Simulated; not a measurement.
# Simulated STM of W(100)-c(2x2)-Au, hollow site, part 3 of 3

Wanted: filled- and empty-state images of W(100)-c(2x2)-Au, hollow site.

Plane-wave DFT, PBE, built-in PAW (the session's first sound run).

So far. Step 2 (Relaxation): The work function of the upper face is 4.68 eV.

### 3. Images and spectra (continued)

Level of this step: plane-wave DFT, PBE, built-in PAW; Tersoff-Hamann images.

Local density of states 4 A over the top atom against energy, zero at the Fermi level; values in e/(Å³ eV):

| energy (eV) | mean over the cell | over Au (atom 11) | over W (atom 9) |
| --- | --- | --- | --- |
| -1.90 | 2.0e-6 | 4.7e-6 | 1.5e-6 |
| -1.70 | 2.2e-6 | 4.9e-6 | 1.7e-6 |
| -1.50 | 1.4e-5 | 2.5e-5 | 1.2e-5 |
| -1.30 | 1.2e-5 | 2.1e-5 | 1.0e-5 |
| -1.10 | 5.9e-6 | 1.1e-5 | 5.1e-6 |
| -0.90 | 1.7e-5 | 3.7e-5 | 1.4e-5 |
| -0.70 | 1.5e-5 | 3.8e-5 | 1.1e-5 |
| -0.50 | 7.4e-6 | 9.9e-6 | 7.1e-6 |
| -0.30 | 7.1e-6 | 6.9e-6 | 7.3e-6 |
| -0.10 | 2.0e-5 | 2.9e-5 | 1.9e-5 |
| -0.03 | 3.0e-5 | 4.8e-5 | 2.8e-5 |
| 0.03 | 9.6e-6 | 2.0e-5 | 7.6e-6 |
| 0.10 | 9.1e-6 | 1.3e-5 | 8.9e-6 |
| 0.30 | 1.7e-5 | 2.2e-5 | 1.6e-5 |
| 0.50 | 1.8e-5 | 2.9e-5 | 1.7e-5 |
| 0.70 | 3.7e-5 | 6.3e-5 | 3.5e-5 |
| 0.90 | 2.0e-5 | 2.6e-5 | 2.4e-5 |
| 1.10 | 1.5e-5 | 2.4e-5 | 1.4e-5 |
| 1.30 | 1.4e-5 | 2.5e-5 | 1.2e-5 |
| 1.50 | 1.3e-5 | 3.1e-5 | 8.4e-6 |
| 1.70 | 1.1e-5 | 2.2e-5 | 9.3e-6 |
| 1.90 | 1.4e-5 | 2.7e-5 | 1.3e-5 |

States from 0 to 1.2 eV. Table of planar mean of the window's density by height over the top atom:

| height over the top atom (Å) | planar mean of the window's density (e/Å³) |
| --- | --- |
| 1.50 | 0.00623 |
| 1.75 | 0.00371 |
| 2.00 | 0.00217 |
| 2.25 | 0.00126 |
| 2.50 | 7.2e-4 |
| 2.75 | 4.1e-4 |
| 3.00 | 2.3e-4 |
| 3.25 | 1.3e-4 |
| 3.50 | 7.5e-5 |
| 3.75 | 4.2e-5 |
| 4.00 | 2.3e-5 |
| 4.25 | 1.3e-5 |
| 4.50 | 7.3e-6 |
| 4.75 | 4.1e-6 |
| 5.00 | 2.3e-6 |
| 5.25 | 1.3e-6 |
| 5.50 | 7.1e-7 |
| 5.75 | 4.0e-7 |
| 6.00 | 2.2e-7 |
| 6.25 | 1.3e-7 |
| 6.50 | 7.1e-8 |
| 6.75 | 4.0e-8 |
| 7.00 | 2.3e-8 |

Projected DOS per atom over height of the atomic layer and energy from the Fermi level. Layers: W2 W2 W2 W2 W2 Au from below.

Ten even steps from '_' (0.1 states/eV) to '@' (8.7 states/eV), each cell a mean:
```
..::......__
__........__
__......____
..........__
........____
..__________
..__..__..__
..______..__
::______::__
::______::__
..______..__
____________
..__________
..........__
..........__
..........__
..::..::..__
______..__..
__..__..__--
......____%%
________..@@
____....__..
```
Columns: height of the atomic layer (Å) from 8.5 to 16.6 (not evenly spaced); rows upwards: energy from the Fermi level (eV) from -4.97 to 3.29.

Band density in the ca plane at fractional y = 0.000, with atoms of W and Au within 0.2 Å of it.

Ten steps, logarithmic in the rise over the least value, from '0' (0.00 × 1e-2 Å⁻³) to '9' (2.49 × 1e-2 Å⁻³), each cell a mean:
```
88999632356665444689885433321100000000000000
89998632346764334689886444432110000000000000
77777543345553224677765344543210000000000000
55555555434443334555542345654210000000000000
44444456533344554544323787764321000000000000
33333555533334655543214798665321000000000000
33333555533334655543214898765321000000000000
55555556533444444555432665764310000000000000
66666544444543224566654335554210000000000000
78888643345654234678876444443210000000000000
89999632356665434689886443322100000000000000
78898632466566444578875333221100000000000000
```
Columns run along c (16.0 Å, from fractional 0.30 to 0.93 of the cell), rows up along a (4.5 Å). Atoms in or near the plane, at fractional coordinates: W at (0.33, 0.00), W at (0.40, 0.50), W at (0.46, 0.00), W at (0.52, 0.50), W at (0.58, 0.00), Au at (0.65, 0.50).

Band density in the ca plane at fractional y = 0.000, with atoms of W and Au within 0.2 Å of it.

Ten steps, logarithmic in the rise over the least value, from '0' (0.00 Å⁻³) to '9' (0.12 Å⁻³), each cell a mean:
```
79999632466666444699996544322100000000000000
89998642346664335799897554432100000000000000
77777543345554335777775445543210000000000000
56666555444444445666543345654210000000000000
45555556643445766665323787764210000000000000
44444565643446766654214898654210000000000000
44454566643446766654314898764210000000000000
55555555544445655665432666764210000000000000
66666544444544335676654335653210000000000000
78888643345654335788886545443110000000000000
89999632356665445799997544332100000000000000
78898532466666544589986544321100000000000000
```
Columns run along c (16.0 Å, from fractional 0.30 to 0.93 of the cell), rows up along a (4.5 Å). Atoms in or near the plane, at fractional coordinates: W at (0.33, 0.00), W at (0.40, 0.50), W at (0.46, 0.00), W at (0.52, 0.50), W at (0.58, 0.00), Au at (0.65, 0.50).

Band density in the ca plane at fractional y = 0.000, with atoms of W and Au within 0.2 Å of it.

Values in Å⁻³, 7 rows by 16 columns, each cell a mean:
```
0.20 0.22 0.03 0.06 0.07 0.03 0.12 0.21 0.04 0.01 0.00 0.00 0.00 0.00 0.00 0.00
0.09 0.12 0.05 0.04 0.04 0.04 0.11 0.12 0.02 0.03 0.01 0.00 0.00 0.00 0.00 0.00
0.03 0.06 0.11 0.06 0.04 0.11 0.10 0.03 0.07 0.10 0.03 0.00 0.00 0.00 0.00 0.00
0.02 0.04 0.10 0.05 0.04 0.12 0.08 0.02 0.19 0.19 0.05 0.00 0.00 0.00 0.00 0.00
0.04 0.07 0.09 0.05 0.03 0.09 0.10 0.04 0.03 0.06 0.03 0.00 0.00 0.00 0.00 0.00
0.14 0.16 0.04 0.04 0.05 0.03 0.12 0.17 0.03 0.02 0.01 0.00 0.00 0.00 0.00 0.00
0.18 0.20 0.03 0.06 0.07 0.03 0.11 0.19 0.04 0.01 0.00 0.00 0.00 0.00 0.00 0.00
```
Columns run along c (16.0 Å, from fractional 0.30 to 0.93 of the cell), rows up along a (4.5 Å). Atoms in or near the plane, at fractional coordinates: W at (0.33, 0.00), W at (0.40, 0.50), W at (0.46, 0.00), W at (0.52, 0.50), W at (0.58, 0.00), Au at (0.65, 0.50).

By hand: a state at energy E under a flat barrier decays with κ = 0.512 √(barrier in eV) Å⁻¹. For the window at +0.05 V the mean barrier is 4.68 − (+0.03) = 4.66 eV, so κ = 1.11 Å⁻¹ for states at the zone centre; the fit gives 1.24 Å⁻¹. It is larger, as for states with momentum along the surface, which decay faster.

Over the biases and setpoints the corrugation runs from 0.19 to 1.1 Å.

### 4. The same run with other settings

A run with a changed input: it repeats the earlier run that gave the images with kpoints.mp_grid.grid from [14, 14, 1] to [4, 4, 1]; its output block differs too.

input.yaml

```yaml
crystal:
  lattice:
    - [4.4689148571, 0.0, 0.0]
    - [0.0, 4.4689148571, 0.0]
    - [0.0, 0.0, 25.3798096999]
  atoms:
    - { symbol: W, position: [0.0, 0.0, 0.3349118886] }
    - { symbol: W, position: [0.5, 0.5, 0.3349118886] }
    - { symbol: W, position: [0.0, 0.5, 0.3971660985] }
    - { symbol: W, position: [0.5, 0.0, 0.3971660985] }
    - { symbol: W, position: [0.0, 0.0, 0.4597105247] }
    - { symbol: W, position: [0.5, 0.5, 0.4597105247] }
    - { symbol: W, position: [0.0, 0.5, 0.5242442148] }
    - { symbol: W, position: [0.5, 0.0, 0.5222428596] }
    - { symbol: W, position: [0.0, 0.0, 0.5823030398] }
    - { symbol: W, position: [0.5, 0.5, 0.5823030398] }
    - { symbol: Au, position: [0.5, 0.0, 0.6524923894] }
kpoints:
  mp_grid: { grid: [4, 4, 1] }
hamiltonian:
  xc: pbe
scf:
  occupations: { method: fermi_dirac, width: 0.05 }
  convergence: { dr2_threshold: 1.0e-09 }
  n_extra_bands: 23
efield:
  axis: 3
  dipole_correction: true
  ramp_position: 0.97
  ramp_width: 0.06
output:
  band_densities: [{ e_range: [-0.4, 0] }, { e_range: [0, 0.4] }]
  write_potential: true
  write_density: true
  volumetric_format: npy
```

On the command line:

```sh
dft run input.yaml --threads 4 --pin off --max-ram 6144MiB --backend cpu --events-out ev --progress --plain --runs-dir out
```

Numbers of over 12 decimals in the logs are rounded to 6 here.

The log of the run:

```text
[...]
Crystal: 11 atoms, lattice volume = 506.865 Å³
Basis set: ecut = 420 eV, 9965 PW (Γ)
Bands: 103, of which v1, the nominal top of the filled ones, is band 80 counted from 1 (79 counted from 0)
Symmetry: 8 space group operations
[...]
k-points: 6 of 16
[...]
SCF iter   1: F=—  HF=-116988.261006 eV  |F-HF|=—  |Δ(HF+E_count)|=         —  Δρ=6.83e-3  dr2=2.04e0  ethr=1.77e-3  p=-0.024 e·Å  D=-8.55e-3 V/Å  ΔV_dip=0.22 eV  dr2_dipole=6.98e-1  V_vac-E_F(+/−)=4.66/4.45 eV  ⟨swp⟩=8.7  Hψ=2833  notcnv=0  defer=10
[...]
SCF iter  12: F=-116988.197776 eV  HF=-116988.197776 eV  |F-HF|=6.69e-10  |Δ(HF+E_count)|=  5.82e-11  Δρ=1.60e-7  dr2=2.60e-10  ethr=1.00e-12  p=-0.043 e·Å  D=-1.54e-2 V/Å  ΔV_dip=0.39 eV  dr2_dipole=4.20e-11  V_vac-E_F(+/−)=4.63/4.24 eV  ⟨swp⟩=12.0  Hψ=2118  notcnv=0
SCF 1 converged in 12 iterations: F = -116988.197776 eV  dr2 = 2.60e-10
[...]
SCF converged after 12 iterations
Free energy (F): -116988.197776 eV
[...]
Internal energy: -116988.079380 eV  (E = F + TS)
E sigma→0 (E₀):  -116988.138578 eV
Entropy (-TS):   -0.118396 eV (-10.763 meV/atom)
Fermi energy:    4.918364 eV
Dipole field:    D = -0.015391 V/Å  (p = -0.043113 e·Å, saw-weighted, corrected)
Work function:   Φ+ = 4.6303 eV   Φ− = 4.2397 eV
[...]
--- Band table (eV; the first three rows and the last of 6) ---
  k-point 0: bands = [... 76 lower, 4.6795, 4.7997, 5.0284, 5.0284, 5.1470, 6.5163, 6.5163, 6.5319, ... 19 higher]
  k-point 1: bands = [... 76 lower, 4.4932, 4.6892, 4.9792, 5.1118, 5.5374, 5.5781, 5.7198, 5.7730, ... 19 higher]
  k-point 2: bands = [... 76 lower, 4.5063, 4.6743, 4.7737, 4.7790, 4.7816, 4.8163, 4.8919, 5.3913, ... 19 higher]
  k-point 5: bands = [... 76 lower, 4.7952, 4.8095, 5.0049, 5.0049, 5.1665, 5.7751, 5.7751, 5.8398, ... 19 higher]
--- Band densities, each state counted as filled ---
  window                                       electrons  max residual (eV)  cut levels
  e_range: [-0.4, 0]                            5.000000             3.4e-6           0
  e_range: [0, 0.4]                             3.750000             3.5e-5           0
```

The job ended after 6.6 s (4 threads of Intel Xeon Platinum 8488C (Sapphire Rapids), shared host; peak memory 1.3 GiB; 25 s of CPU time).

| quantity | this run | earlier run | difference |
| --- | --- | --- | --- |
| work function, upper face (eV) | 4.630 | 4.684 | -0.054 |
| work function, lower face (eV) | 4.240 | 4.235 | 0.0050 |
| dipole along the normal (e·Å) | -0.04311 | -0.04958 | 0.0065 |
| decay constant at -0.4 V (Å⁻¹) | 1.347 | 1.223 | 0.12 |
| corrugation at -0.4 V, setpoint from 3 Å (Å) | 0.6425 | 0.4797 | 0.16 |
| decay constant at +0.4 V (Å⁻¹) | 1.165 | 1.193 | -0.028 |
| corrugation at +0.4 V, setpoint from 3 Å (Å) | 0.4804 | 0.5755 | -0.095 |

What moves beyond 0.01 in its unit (for the dipole 0.5 % and 5e-5 e·Å, for corrugations under 0.1 Å a tenth of their size): dipole along the normal (+0.00646 e·Å), corrugation at -0.4 V, setpoint from 3 Å (+0.163 Å), decay constant at -0.4 V (+0.124 Å⁻¹), corrugation at +0.4 V, setpoint from 3 Å (-0.0951 Å) and work function, upper face (-0.0536 eV), among others.

The change shows in the results, which are not taken further.

### 5. Varying the input

Another changed input: it repeats the earlier run that gave the images with accuracy to medium, basis.ecutwfc to 800 eV and kpoints.mp_grid.shift to [0.5, 0.5, 0.0]; its output block differs too.

Edit input.yaml of step 4 so:

```diff
@@ -18,3 +18,3 @@
 kpoints:
-  mp_grid: { grid: [4, 4, 1] }
+  mp_grid: { grid: [14, 14, 1], shift: [0.5, 0.5, 0.0] }
 hamiltonian:
@@ -35 +35,4 @@
   volumetric_format: npy
+accuracy: medium
+basis:
+  ecutwfc: "800 eV"
```

The log of the run:

```text
[...]
Crystal: 11 atoms, lattice volume = 506.865 Å³
Basis set: ecut = 800 eV, 26089 PW (Γ)
Bands: 103, of which v1, the nominal top of the filled ones, is band 80 counted from 1 (79 counted from 0)
Symmetry: 8 space group operations
[...]
k-points: 28 of 196
[...]
SCF iter   1: F=—  HF=-116988.242258 eV  |F-HF|=—  |Δ(HF+E_count)|=         —  Δρ=8.27e-3  dr2=5.17e0  ethr=1.77e-3  p=-0.024 e·Å  D=-8.55e-3 V/Å  ΔV_dip=0.22 eV  dr2_dipole=2.14e0  V_vac-E_F(+/−)=4.62/4.40 eV  ⟨swp⟩=9.1  Hψ=13491  notcnv=0  defer=102
[...]
SCF iter  12: F=-116988.141785 eV  HF=-116988.141785 eV  |F-HF|=3.49e-10  |Δ(HF+E_count)|=  1.02e-10  Δρ=1.18e-7  dr2=1.99e-10  ethr=1.00e-12  p=-0.049 e·Å  D=-1.76e-2 V/Å  ΔV_dip=0.45 eV  dr2_dipole=2.00e-11  V_vac-E_F(+/−)=4.68/4.23 eV  ⟨swp⟩=14.1  Hψ=10268  notcnv=0
SCF 1 converged in 12 iterations: F = -116988.141785 eV  dr2 = 1.99e-10
[...]
SCF converged after 12 iterations
Free energy (F): -116988.141785 eV
[...]
Internal energy: -116988.039725 eV  (E = F + TS)
E sigma→0 (E₀):  -116988.090755 eV
Entropy (-TS):   -0.102060 eV (-9.278 meV/atom)
Fermi energy:    4.915619 eV
Dipole field:    D = -0.017638 V/Å  (p = -0.049405 e·Å, saw-weighted, corrected)
Work function:   Φ+ = 4.6821 eV   Φ− = 4.2345 eV
[...]
--- Band table (eV; the first three rows and the last of 28) ---
  k-point 0: bands = [... 76 lower, 4.5680, 4.7536, 4.8043, 5.1003, 5.3094, 6.3266, 6.3872, 6.4375, ... 19 higher]
  k-point 1: bands = [... 76 lower, 4.4735, 4.6587, 4.8338, 5.3179, 5.6164, 5.9495, 6.0499, 6.2416, ... 19 higher]
  k-point 2: bands = [... 76 lower, 4.4732, 4.6381, 4.9037, 5.5684, 5.6124, 5.7263, 5.8268, 5.8683, ... 19 higher]
  k-point 27: bands = [... 76 lower, 4.6951, 4.7145, 4.9661, 4.9785, 5.1194, 5.6447, 5.7118, 5.7948, ... 19 higher]
--- Band densities, each state counted as filled ---
  window                                       electrons  max residual (eV)  cut levels
  e_range: [-0.4, 0]                            4.326531             5.1e-6           0
  e_range: [0, 0.4]                             4.204082             3.4e-5           0
```

It took 1.7 min on 4 threads; peak memory 5.6 GiB.

This step gave:

```yaml
energy_at_zero_smearing: -116988.0908 eV
work_function_upper_face: 4.682 eV
work_function_lower_face: 4.234 eV
dipole_along_the_normal: -0.04941 e·Å
decay_constant_at_minus_0p4_v: 1.228 Å⁻¹
decay_constant_at_plus_0p4_v: 1.187 Å⁻¹
step_between_the_vacuum_levels: 0.4476 eV
```

Tip height over the top atom over a1 and a2. Constant current at the density 5.509e-05 e/Å^3, sample bias -0.4 V.

Ten even steps from '_' (2.74 Å) to '@' (3.15 Å):
```
++++****##%%%%@@@@@@@@@@@@@@@@@@%%%%####**++++
++++++**####%%%%@@@@@@@@@@@@@@@@%%%%##****++++
++++++****##%%%%@@@@@@@@@@@@@@%%%%####**++++++
====++++**####%%%%@@@@@@@@@@%%%%%%##****++====
--====++++**####%%%%%%%%%%%%%%%%####**++======
------==++++**####%%%%%%%%%%######**++====----
::::----==++++**##############****++====--::::
....::::--==++++****######******++====--::::..
......::::--==++++**********++++====--::......
____....::----==++++++++++++++====--::::..____
______..::::--====++++++++++====----::..______
______....::--====++++++++++====----::..______
______..::::--====++++++++++++====--::....____
____....::--====++++******++++++==----::....__
......::--====++**************++++==--::::....
::::::--====++****##########****++++==----::::
::----====++****####%%%%%%######**++++==----::
----====++**####%%%%%%%%%%%%%%####**++++==----
======++****##%%%%%%@@@@@@@@%%%%####**++++====
====++++**##%%%%%%@@@@@@@@@@@@%%%%####**++++==
++++++**####%%%%@@@@@@@@@@@@@@@@%%%%##****++++
++++++**####%%@@@@@@@@@@@@@@@@@@%%%%##****++++
++++****##%%%%@@@@@@@@@@@@@@@@@@%%%%####**++++
```
Columns: a1 from 0 to 0.978; rows upwards: a2 from 0 to 0.978.

Tip height over the top atom over a1 and a2. Constant current at the density 6.352e-05 e/Å^3, sample bias +0.4 V.

Ten even steps from '0' (2.63 Å) to '9' (3.20 Å):
```
55667889999999998877665
55667889999999998877655
55567788999999998876655
44566778899999988776554
44456678888998887765544
33445667788888877655433
22344566777877776554332
12234456677777665543221
11123445566666655432211
00112344556665554332100
00012334555555544321100
00012234455555544321000
00012334555555544321100
00122345566666554432110
11223455666776665443211
22234556677777766544322
33345567778888776654433
34455677888888887665443
44556778889999888766544
55566788999999988776555
55667788999999998876655
55667889999999998877665
55667889999999998877665
```
Columns: a1 from 0 to 0.978; rows upwards: a2 from 0 to 0.978.

| quantity | this run | earlier run | difference |
| --- | --- | --- | --- |
| work function, upper face (eV) | 4.682 | 4.684 | -0.0018 |
| work function, lower face (eV) | 4.234 | 4.235 | -2.3e-4 |
| dipole along the normal (e·Å) | -0.04941 | -0.04958 | 1.7e-4 |
| decay constant at -0.4 V (Å⁻¹) | 1.228 | 1.223 | 0.0051 |
| corrugation at -0.4 V, setpoint from 3 Å (Å) | 0.4170 | 0.4797 | -0.063 |
| decay constant at +0.4 V (Å⁻¹) | 1.187 | 1.193 | -0.0057 |
| corrugation at +0.4 V, setpoint from 3 Å (Å) | 0.5648 | 0.5755 | -0.011 |

What moves beyond 0.01 in its unit (for the dipole 0.5 % and 5e-5 e·Å, for corrugations under 0.1 Å a tenth of their size): corrugation at -0.4 V, setpoint from 3 Å (-0.0627 Å) and corrugation at +0.4 V, setpoint from 3 Å (-0.0107 Å).

### 6. What came out

```
work function                                                          : 4.68 eV
filled states, sample bias -0.05 V, setpoint the mean density at 3 Å   : corrugation 0.72 Å, highest over Au
filled states, sample bias -0.05 V, setpoint the mean density at 4.5 Å : corrugation 0.34 Å, highest over Au
filled states, sample bias -0.4 V, setpoint the mean density at 3 Å    : corrugation 0.48 Å, highest over Au
filled states, sample bias -0.4 V, setpoint the mean density at 4.5 Å  : corrugation 0.19 Å, highest over Au
filled states, sample bias -1.2 V, setpoint the mean density at 3 Å    : corrugation 0.85 Å, highest over Au
filled states, sample bias -1.2 V, setpoint the mean density at 4.5 Å  : corrugation 0.41 Å, highest over Au
empty states, sample bias +0.05 V, setpoint the mean density at 3 Å    : corrugation 1.1 Å, highest over Au
empty states, sample bias +0.05 V, setpoint the mean density at 4.5 Å  : corrugation 0.57 Å, highest over Au
empty states, sample bias +0.4 V, setpoint the mean density at 3 Å     : corrugation 0.58 Å, highest over Au
empty states, sample bias +0.4 V, setpoint the mean density at 4.5 Å   : corrugation 0.28 Å, highest over Au
empty states, sample bias +1.2 V, setpoint the mean density at 3 Å     : corrugation 0.78 Å, highest over Au
empty states, sample bias +1.2 V, setpoint the mean density at 4.5 Å   : corrugation 0.41 Å, highest over Au
```

**Reading.** The bright spots lie over Au in the filled states and over Au in the empty states, with corrugations from 0.19 to 1.1 Å. Between 3 and 5 Å the density falls as exp(−2κz) with κ from 1.16 to 1.26 Å⁻¹, so the current drops by a factor of 10 to 12 per ångström. Windows of 0.1 eV or less hold few states of the mesh, so their images are sensitive to sampling. The Tersoff-Hamann model takes an s-wave tip and leaves out forces between tip and sample. The in-plane cell was held at the value typed in, not relaxed. Spin-orbit coupling is left out, which matters for the bands of elements this heavy.

[Logs are printed without paths, hosts, clocks, repeated set-up lines and the standing remarks that a program may print on its own settings, such as how far it seeks lower states.]

[Hosts, paths, dates, database ids (printed as entryN), source tags and the programs' standing remarks are cut or masked in the printed files.]
